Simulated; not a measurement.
# W(110) + 1 layer Ta(110) / 4.0 Å vacuum / W(110): current against voltage, part 2 of 2

Aim: the current through W(110) + 1 layer Ta(110) / 4.0 Å vacuum / W(110) against voltage, with the density solved under bias.

unnamed code; plane-wave DFT, PBE, PAW files; density and current solved under bias between two reservoirs (Landauer), atoms on ideal sites.

So far: The structure; Under bias.

### Step 2. Under bias (continued)

Electrostatic potential energy in the ca plane at fractional y = 0.500, with atoms of W and Ta within 0.2 Å of it. With pseudopotentials it is smooth inside the atoms' cores, unlike the true potential.

Ten even steps from '0' (-54 eV) to '9' (20 eV), each cell a mean:
```
88899999999988899999999988889999999888999989
44689999998754689999999865578999998545799999
11379999998411369999999631257999986211589999
00269999997300158999998610037999984100379999
00269999997300268999998620047999985100489999
33589999998633479999999753468999997423689999
77899999999876799999999977789999998767899999
88999998999988999998999998899999999989999989
```
Columns run along c (16.0 Å, from fractional 0.35 to 0.59 of the cell; values clipped at the 3rd and 97th percentile), rows up along a (2.7 Å). Atoms in or near the plane, at fractional coordinates: W at (0.35, 0.50), W at (0.42, 0.50), Ta at (0.49, 0.50), W at (0.55, 0.50).

ELF in the ca plane at fractional y = 0.500, with atoms of W and Ta within 0.2 Å of it. It is the smooth field of the valence electrons, not physical close to the nuclei.

Ten even steps from '0' (0.09) to '9' (0.72), each cell a mean:
```
33346544455333345544455323322222234443355444
77425533453367424543454258730111112586235434
88834544542688833544553397882011005979635534
22843554543941853554562580494001017805735545
55843544543864843544553494693001006847735544
99524543552489624543453279951011103798435434
44235544454244335544455235421222222453245434
44456544466444456544456433444322355543455444
```
Columns run along c (16.0 Å, from fractional 0.35 to 0.59 of the cell), rows up along a (2.7 Å). Atoms in or near the plane, at fractional coordinates: W at (0.35, 0.50), W at (0.42, 0.50), Ta at (0.49, 0.50), W at (0.55, 0.50).

The biased cycles converged, and the potential of a lead differs from one period to the next by at most 129 meV, more than the few hundredths of an eV wanted.

By hand: at 1 V the transmission averages 0.0724 per spin between −V/2 and V/2, so I ≈ G0 T V = 7.748×10⁻⁵ S × 0.0724 × 1 V = 5.6e-6 A, against 5.7e-6 A from the program's sum.

### Step 3. Differences of the sweep

This step: plane-wave DFT, PBE, PAW files; density and current solved under bias between two reservoirs (Landauer), differences of the sweep.

Table of dI/dV by differences by bias:

| bias (V) | dI/dV by differences (G0 a cell) |
| --- | --- |
| -0.750 | 0.0849 |
| -0.250 | 0.0887 |
| 0.250 | 0.0818 |
| 0.750 | 0.0647 |

Rectification, by row:

| \|V\| (V) | I(+V) / \|I(-V)\| |
| --- | --- |
| 0.5 | 0.9222 |
| 1 | 0.8439 |

### Step 4. The same junction, with changed settings

A repeat with a deliberate mistake in the input, to see how the program answers it.

This step: plane-wave DFT, PBE, PAW files; density and current solved under bias between two reservoirs (Landauer), atoms on ideal sites; changed: output.current_voltage.n_extra_bands = 1.

input.yaml reads:

```yaml
crystal:
  lattice:
    - [1.5824, -2.2378515411, 0.0]
    - [1.5824, 2.2378515411, 0.0]
    - [0.0, 0.0, 65.1474514739]
  atoms:
    - { symbol: W, position: [0.0, 0.0, 0.1074485623] }
    - { symbol: W, position: [0.5, 0.5, 0.1417991239] }
    - { symbol: W, position: [0.0, 0.0, 0.1761496854] }
    - { symbol: W, position: [0.5, 0.5, 0.2105002469] }
    - { symbol: W, position: [0.0, 0.0, 0.2448508085] }
    - { symbol: W, position: [0.5, 0.5, 0.27920137] }
    - { symbol: W, position: [0.0, 0.0, 0.3135519316] }
    - { symbol: W, position: [0.5, 0.5, 0.3479024931] }
    - { symbol: W, position: [0.0, 0.0, 0.3822530547] }
    - { symbol: W, position: [0.5, 0.5, 0.4166036162] }
    - { symbol: W, position: [0.0, 0.0, 0.4509541777] }
    - { symbol: Ta, position: [0.5, 0.5, 0.4876466438] }
    - { symbol: W, position: [0.5, 0.5, 0.5490458223] }
    - { symbol: W, position: [0.0, 0.0, 0.5833963838] }
    - { symbol: W, position: [0.5, 0.5, 0.6177469453] }
    - { symbol: W, position: [0.0, 0.0, 0.6520975069] }
    - { symbol: W, position: [0.5, 0.5, 0.6864480684] }
    - { symbol: W, position: [0.0, 0.0, 0.72079863] }
    - { symbol: W, position: [0.5, 0.5, 0.7551491915] }
    - { symbol: W, position: [0.0, 0.0, 0.7894997531] }
    - { symbol: W, position: [0.5, 0.5, 0.8238503146] }
    - { symbol: W, position: [0.0, 0.0, 0.8582008761] }
    - { symbol: W, position: [0.5, 0.5, 0.8925514377] }
kpoints:
  mp_grid: { grid: [7, 7, 1] }
hamiltonian:
  xc: pbe
scf:
  occupations: { method: fermi_dirac, width: 0.1 }
  max_iter: 80
output:
  current_voltage:
    leads: [[4, 6], [16, 18]]
    bias: [0.5, -0.5, 1.0, -1.0]
    kmesh: [16, 16]
    de: 0.036
    electrode_ends: [11, 12]
    n_extra_bands: 1
  write_potential: true
  write_density: true
  volumetric_format: npy
```

Command:

```
$ dft run input.yaml --threads 4 --pin off --max-ram 15360MiB --backend cpu --events-out ev --progress --plain --runs-dir out
```

Numbers of over 12 decimals in the logs are rounded to 6 here.

Output:

```text
Error: invalid value for `output.current_voltage.n_extra_bands`: gives 162 bands, and more than the SCF's 193 are needed: raise it to 33 or more
```

It took 0.06 s on 4 threads of Arm Neoverse V1, shared host; peak memory 0.083 GiB.

The program refused the input before any cycle.

The program's message: “Error: invalid value for `output.current_voltage.n_extra_bands`: gives 162 bands, and more than the SCF's 193 are needed: raise it to 33 or more”

The change that led to it: output.current_voltage.n_extra_bands = 1.

### Step 5. What came out

* conductance at 0 V: 1.2e14 S/m²
* current density at -1 V: -9.50e13 A/m²
* current density at -0.5 V: -4.85e13 A/m²
* current density at 0.5 V: 4.47e13 A/m²
* current density at 1 V: 8.02e13 A/m²
* voltage drop at 1 V: 0.887 V

**Reading.** The junction passes 8.0e13 A/m² at 1 V and has a conductance of 1.2e14 S/m² at 0 V. With 0.11 G0 per surface cell the junction lies between tunnelling and contact. 88.7 % of the bias falls between the cuts in the two leads at 1 V, the rest at the reservoirs. From 0.5 to 1 V in size, I/V changes by a factor of 0.90 on the positive branch (near linear) and 0.98 on the negative one (near linear). The conductance at 0 V is 1.3 times I/V at 0.5 V: the 0 V transmission averaged over ±0.25 eV is 0.11; the step from there to 0.082 is the change of the transmission under bias. At ±1 V the current is 1.2 times larger when the upper lead has the higher Fermi level, and the half mesh gives the same sense (1.5). The leads' potential fails to repeat by up to 129 meV, more than the few hundredths of an eV wanted. On every other k-point the current differs by up to 23 % (at 0.5 V), so the mesh isn't converged. Spin-orbit coupling is left out, which matters for Ta and W. Ta(110) is compressed by 4.2 % in plane to fit W(110).

[Logs are printed without paths, hosts, clocks, repeated set-up lines and the standing remarks that a program may print on its own settings, such as how far it seeks lower states.]

[Hosts, paths, dates, database ids (printed as entryN), source tags and the programs' standing remarks are cut or masked in the printed files.]
